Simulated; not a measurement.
# Sb monolayer: phonons and vibrational spectra, part 2 of 3

Task: relax Sb monolayer, then find its harmonic phonons.

DFT PBEsol, scalar-relativistic, plane waves, PAW.

So far: Starting point; Bringing the structure to rest.

## (3) Tight relaxation

Phonons need a cell at rest on their own settings, so the relaxation is repeated with tight tolerances on forces and stress on the k mesh and occupations of the first response run.

Input file input.yaml:

```yaml
crystal:
  lattice:
    - [4.0412897902, 0.0, 0.0]
    - [-2.0206448951, 3.4998596223, 0.0]
    - [0.0, 0.0, 27.08]
  atoms:
    - { symbol: Sb, position: [0.3333333333, 0.6666666667, 0.3994620069] }
    - { symbol: Sb, position: [0.6666666667, 0.3333333333, 0.3390904303] }
  periodic: [true, true, false]
kpoints:
  mp_grid: { grid: [9, 9, 1] }
hamiltonian:
  xc: pbesol
scf:
  occupations: { method: fixed }
output:
  forces: true
  stress: true
  eigenvalues: true
  write_density: true
  write_potential: true
  elf: true
  volumetric_format: npy
relax:
  adjacent_minimum: "off"
  f_tol: 0.001
  max_steps: 60
  cell: { stress_2d_tol: 0.002 }
```

Started as:

```bash
> dft run input.yaml --threads 8 --pin off --max-ram 14336MiB --backend cpu --events-out ev --progress --plain --runs-dir out
```

Numbers of over 12 decimals in the logs are rounded to 6 here.

What it wrote:

```text
[...]
Crystal: 2 atoms, lattice volume = 383.018 Å³
Basis set: ecut = 420 eV, 7519 PW (Γ), exchange–correlation on 60×60×384 points (8 copies of the dense FFT grid, shifted against one another)
Bands: 19, of which v1, the nominal top of the filled ones, is band 15 counted from 1 (14 counted from 0)
Symmetry: 12 space group operations
[...]
k-points: 12 of 81
[...]
° read free of the cell's end (the report's vacuum.weakly_bound_levels)
--- Relaxed structure (4 steps of the walk, 4 accepted, 1 SCFs on fresh bases) ---
[...]
cell:  # Å, volume = 383.3453 Å³
    - [4.043016, 0, 0]
    - [-2.021508, 3.501354, 0]
    - [0, 0, 27.08]
  atoms:
    - { symbol: Sb, position: [0.333333, 0.666667, 0.399447] }
    - { symbol: Sb, position: [0.666667, 0.333333, 0.339106] }
[key lines of the parts left out:]
SCF converged after 8 iterations
Free energy (F): -12815.803465 eV
Fermi energy:    -4.770701 eV
P = ½ c Tr σ = 0.0001 N/m
```

Elapsed: 6.8 s, on 8 threads of Intel Xeon Platinum 8488C (Sapphire Rapids), shared host; peak memory 0.89 GiB.

Little changed from the start: no atom moved by 0.005 Å and no cell edge by 0.1 %.

Numbers from this step:

```yaml
gap_on_the_k_mesh: 1.155 eV
direct_gap_on_mesh: 1.678 eV
area_per_atom: 7.078 Å²
```

Valence density in the ac plane at fractional y = 0.333, with atoms of Sb within 0.2 Å of it. It is the smooth field of the valence electrons, not physical close to the nuclei.

Ten steps, logarithmic in the rise over the least value, from '_' (0 e/Å³) to '@' (11 e/Å³), each cell a mean:
```
____________________________
____________________________
____________________________
____________________________
____________________________
____________________________
____________________________
____________________________
____________________________
____________________________
____________________________
____________________________
____________________________
............________________
::::::::::::::::::::::::::::
::......::::==**%%@@@@##==--
..______....::==**##**++--::
____________________________
____________________________
____________________________
____________________________
____________________________
____________________________
____________________________
```
Columns run along a (4.0 Å), rows up along c (27.1 Å). Atoms in or near the plane, at fractional coordinates: Sb at (0.67, 0.34).

Electrostatic potential energy in the ac plane at fractional y = 0.333, with atoms of Sb within 0.2 Å of it. With pseudopotentials it is smooth inside the atoms' cores, unlike the true potential.

Values in eV, 24 rows by 14 columns, each cell a mean:
```
  0   0   0   0   0   0   0   0   0   0   0   0   0   0
  0   0   0   0   0   0   0   0   0   0   0   0   0   0
  0   0   0   0   0   0   0   0   0   0   0   0   0   0
  0   0   0   0   0   0   0   0   0   0   0   0   0   0
  0   0   0   0   0   0   0   0   0   0   0   0   0   0
  0   0   0   0   0   0   0   0   0   0   0   0   0   0
  0   0   0   0   0   0   0   0   0   0   0   0   0   0
  0   0   0   0   0   0   0   0   0   0   0   0   0   0
  0   0   0   0   0   0   0   0   0   0   0   0   0   0
  0   0   0   0   0   0   0   0   0   0   0   0   0   0
  0   0   0   0   0   0   0   0   0   0   0   0   0   0
  0   0   0   0   0   0   0   0   0   0   0   0   0   0
  0   0   0   0   0   0   0   0   0   0   0   0   0   0
 -3  -4  -4  -4  -3  -2  -1  -1  -1  -1  -1  -1  -1  -2
 -6  -8  -9  -9  -6  -5  -4  -5  -7  -7  -7  -6  -4  -4
 -5  -3  -3  -3  -4  -8 -17 -18 -18 -18 -18 -18 -17 -12
 -3  -1  -1  -1  -2  -4 -10 -13 -15 -16 -15 -14 -11  -6
  0   0   0   0   0   0  -1  -1  -1  -1  -1  -1  -1   0
  0   0   0   0   0   0   0   0   0   0   0   0   0   0
  0   0   0   0   0   0   0   0   0   0   0   0   0   0
  0   0   0   0   0   0   0   0   0   0   0   0   0   0
  0   0   0   0   0   0   0   0   0   0   0   0   0   0
  0   0   0   0   0   0   0   0   0   0   0   0   0   0
  0   0   0   0   0   0   0   0   0   0   0   0   0   0
```
Columns run along a (4.0 Å; values clipped at the 3rd and 97th percentile), rows up along c (27.1 Å). Atoms in or near the plane, at fractional coordinates: Sb at (0.67, 0.34).

ELF in the ac plane at fractional y = 0.333, with atoms of Sb within 0.2 Å of it. It is the smooth field of the valence electrons, not physical close to the nuclei.

Ten even steps from '0' (0.00) to '9' (0.77), each cell a mean:
```
00000000000000
00000000000000
00000000000000
00000000000000
00000000000000
00000000000000
00000000000000
00000000000000
00000000000000
00000000000000
00000000000000
00000000000000
23442100000001
67887521000124
65556654333456
64346643101245
52014776545678
20001478999975
00000011222210
00000000000000
00000000000000
00000000000000
00000000000000
00000000000000
```
Columns run along a (4.0 Å), rows up along c (27.1 Å). Atoms in or near the plane, at fractional coordinates: Sb at (0.67, 0.34).

The largest force component left is 0.044 meV/Å, within the tolerances set.

## (4) Linear response at the zone centre

The zone centre comes first: it holds the modes that light can see, as far as symmetry allows. The response to a homogeneous field gives the Born charges and the dielectric tensor, and its change with displacement the Raman tensors.

input.yaml, the sections that differ from step 3:

```yaml
crystal:
  lattice:
    - [4.0430158215, 0.0, 0.0]
    - [-2.0215079107, 3.5013544093, 0.0]
    - [0.0, 0.0, 27.08]
  atoms:
    - { symbol: Sb, position: [0.3333333333, 0.6666666667, 0.3994468957] }
    - { symbol: Sb, position: [0.6666666667, 0.3333333333, 0.3391055415] }
  periodic: [true, true, false]
output:
  eigenvalues: true
phonons:
  method: dfpt
  dielectric: true
  raman: true
# kpoints, hamiltonian, scf: as in step 3
# relax: removed
```

What it wrote:

```text
Warning: phonons.dielectric: true without phonons.rigid_motions: the static dielectric tensor ε⁰ will be withheld (ε∞, Z* and the rows of modes are given); for a crystal or a slab, whose only rigid motions are the translations, set phonons.rigid_motions: translations
Warning: crystal.symmetry: narrowed to the stabiliser of the run's FFT grids — unitary ops 12 → 6. A phonons.method: dfpt run fills in the rows of the dynamical matrix that it does not solve by its symmetry operations, which is exact only for operations that map its FFT grids onto themselves: filled in by any other, the frequencies could depend on the order in which like atoms are typed, or, by more than the grids' own error, on where the crystal sits among the grids' points. Excluded: 6 operations. The run can therefore solve more perturbations, solve them on more k-points, or both, and cost more. [rest of the remark cut]
[...]
Crystal: 2 atoms, lattice volume = 383.345 Å³
Basis set: ecut = 420 eV, 7519 PW (Γ), exchange–correlation on 60×60×384 points (8 copies of the dense FFT grid, shifted against one another)
Bands: 19, of which v1, the nominal top of the filled ones, is band 15 counted from 1 (14 counted from 0)
Symmetry: 12 space group operations
k-points: 25 of 81 (irreducible under 2 space group operations, time reversal used)
[...]
SCF iter   1: F=—  HF=-12815.805418 eV  |F-HF|=—  |Δ(HF+E_count)|=         —  Δρ=1.30e-3  dr2=9.18e-3  ethr=1.77e-3  ⟨swp⟩=7.4  Hψ=2577  notcnv=0  defer=40
[...]
SCF iter   8: F=-12815.803465 eV  HF=-12815.803465 eV  |F-HF|=2.55e-11  |Δ(HF+E_count)|=   2.17e-9  Δρ=7.77e-8  dr2=3.26e-11  ethr=1.00e-12  ⟨swp⟩=24.0  Hψ=5015  notcnv=0
SCF 1 converged in 8 iterations: F = -12815.803465 eV  dr2 = 3.26e-11
[...]
NSCF: frozen V_eff on 2 k-points
DFPT response loops at Γ: preconditioner auto → none (the input reference at scf.mixing.eps_inf says where Resta's filter doesn't serve); β = 0.50; Broyden in place of MSR1
── the response to a field inside a basis, on 14×14×2 k-points: an SCF that follows is theirs, and a resumed run solves both again ──
Bands: 16, of which v1, the nominal top of the filled ones, is band 15 counted from 1 (14 counted from 0)
k-points: 105
[...]
Eigensolver: Dense (105 Hₖ)
SCF iter   1: F=—  HF=-12815.803663 eV  |F-HF|=—  |Δ(HF+E_count)|=         —  Δρ=4.18e-5  dr2=5.18e-6  ethr=1.00e-1
[...]
SCF iter   6: F=-12815.803664 eV  HF=-12815.803664 eV  |F-HF|=1.09e-11  |Δ(HF+E_count)|=  1.09e-11  Δρ=4.97e-8  dr2=6.50e-12  ethr=1.00e-12
SCF 1 converged in 6 iterations: F = -12815.803664 eV  dr2 = 6.50e-12
[...]
SCF converged after 8 iterations
Free energy (F): -12815.803465 eV
[...]
Internal energy: -12815.803465 eV  (E = F + TS)
E sigma→0 (E₀):  -12815.803465 eV
Fermi energy:    -4.770704 eV
[...]
--- Band table (eV; the first three rows and the last of 25) ---
  k-point 0: bands = [... 11 lower, -11.2668, -5.5766, -4.7707, -4.7707, -3.0927, -1.9484, -1.9484, -0.4943]
  k-point 1: bands = [... 11 lower, -11.2484, -5.9360, -5.5115, -5.0786, -2.6705, -1.8327 (-1.8327°), -1.6619, -0.3064]
  k-point 2: bands = [... 11 lower, -11.3105, -7.3529, -5.6533, -5.4340, -3.3846, -1.2717 (-1.2717°), -1.2303, 0.0081]
  k-point 24: bands = [... 11 lower, -12.0531, -7.6802, -7.6714, -5.7325, -2.5934, -2.3779, -0.8393, 1.0221]
  ° read free of the cell's end (the report's vacuum.weakly_bound_levels)
--- Phonons (Γ-DFPT): 4 representative perturbations + reference, on 25 of 81 k-points (Σ response iterations 16) ---
  ASR residual: 2.608e-5 → 0.000e0 eV/Å²; symmetrization residual: 1.297e-5 eV/Å²
  The last average, over the group as it would stand without the narrowing to the FFT grids, took up to 8.882e-16 eV/Å² of the zone centre's force constants
  ASR residual per site (eV/Å²): 2.58e-5 2.61e-5
  Γ frequencies (cm⁻¹): 0.00 0.00 0.00 164.42 164.42 205.19
  ε∞ (high-frequency dielectric tensor):
        3.669395     0.000000     0.000000
        0.000000     3.669395    -0.000000
        0.000000    -0.000000     1.167002
  α∞ (the layer's polarisability for a field applied outside it; Å, Gaussian; ε∞ is over the cell's 27.080 Å):
        5.752434     0.000000     0.000000
        0.000000     5.752434    -0.000000
        0.000000    -0.000000     0.359882
  ε⁰ (static dielectric tensor): not given — the deck does not say what the cell's rigid motions are, and on a molecule in a box or a wire the rigid rotations would enter the sum over the modes at Γ. For a crystal or a slab, whose only rigid motions are the translations, set phonons.rigid_motions: translations.
  Born effective charges Z* (e; rows j = field, columns β = displacement):
    site 0:
         0.00000    0.00000    0.00000
        -0.00000   -0.00000    0.00000
         0.00000    0.00000    0.00000
    site 1:
        -0.00000    0.00000   -0.00000
         0.00000    0.00000   -0.00000
        -0.00000   -0.00000    0.00000
  Z* charge neutrality: 5.785e-3 e pre-enforcement
  solved inside a basis spanned on kpoints, on 14×14×2 k-points transformed towards the longest dipole: ε∞ is read to err by 1.5e-2, Z* by 1.9e-2 e (field_mesh: kpoints solves on kpoints)
  Raman tensors (in the event stream and the table raman_tensors.tsv): an entry may err by 8.4e-1 Å², one of the second-order susceptibility by 6.0e-20 pm/V (basis, points and sum rule); their sum over the sites missed zero by 2.132e-14 Å² ahead of its enforcement
  optical modes at Γ without the LO–TO term, one row a degenerate level:
      ω (cm⁻¹)  modes    IR ((D/Å)²/amu)  static Raman (Å⁴/amu)  depolarisation
        164.42      2             0.0000               884.8569           0.750
        205.19      1             0.0000              1743.5880           0.120
```

Elapsed: 5.3 min, on 8 threads; peak memory 3.6 GiB.

Numbers from this step:

```
sum-rule residual before enforcement                    : 2.61e-5 eV/Å²
miss of the charge sum rule                             : 0.005785 e
estimated error of the dielectric tensor                : 0.01549
estimated error of the Born charges                     : 0.01934 e
point group                                             : -3m
highest optical mode at the zone centre (no LO-TO term) : 205.2 cm⁻¹
lowest optical zone-centre mode                         : 164.4 cm⁻¹
largest Born charge (third of the trace)                : 0 e
```

Patterns of degenerate modes are one choice out of their space. Modes at Γ:

| mode | frequency (cm⁻¹) | symmetry |
| --- | --- | --- |
| 1 | 0.0 | acoustic |
| 2 | 0.0 | acoustic |
| 3 | 0.0 | acoustic |
| 4 | 164.4 | Eg |
| 5 | 164.4 | Eg |
| 6 | 205.2 | A1g |

Displacements in mode 4 (164.4 cm⁻¹), the largest set to 1:
```
Sb1  1.00  0.00  0.00
Sb2 -1.00  0.00  0.00
```

Displacements in mode 6 (205.2 cm⁻¹), the largest set to 1:
```
Sb1  0.00  0.00 -1.00
Sb2  0.00  0.00  1.00
```

High-frequency dielectric tensor, averaged over the cell of height 27.1 Å or as lengthened by the program, vacuum included. Tensor:

|  | x | y | z |
| --- | --- | --- | --- |
| x | 3.669 | 0 | 0 |
| y | 0 | 3.669 | 0 |
| z | 0 | 0 | 1.167 |

The Born charge (rows field, columns displacement) vanishes on all sites.

Activity x (w_L - w)^4 (n + 1)/w, 532 nm, 300 K; the tensors are static ones, while 532 nm light lies above the computed direct gap, where resonance would change the heights. Raman lines, with heights relative to the strongest:

| position (cm⁻¹) | label | relative intensity |
| --- | --- | --- |
| 164 | Eg | 73 |
| 205 | A1g | 100 |

Before it was imposed, the acoustic sum rule was missed by 2.6e-5 eV/Å² and the charge sum rule by 0.0058 e. Small misses are needed for a sound result but don't prove that mesh and cutoff are converged. The lowest optical mode is real, 164 cm⁻¹.

[end of part 2 of 3]

[Logs are printed without paths, hosts, clocks, repeated set-up lines and the standing remarks that a program may print on its own settings, such as how far it seeks lower states.]

[Hosts, paths, dates, database ids (printed as entryN), source tags and the programs' standing remarks are cut or masked in the printed files.]
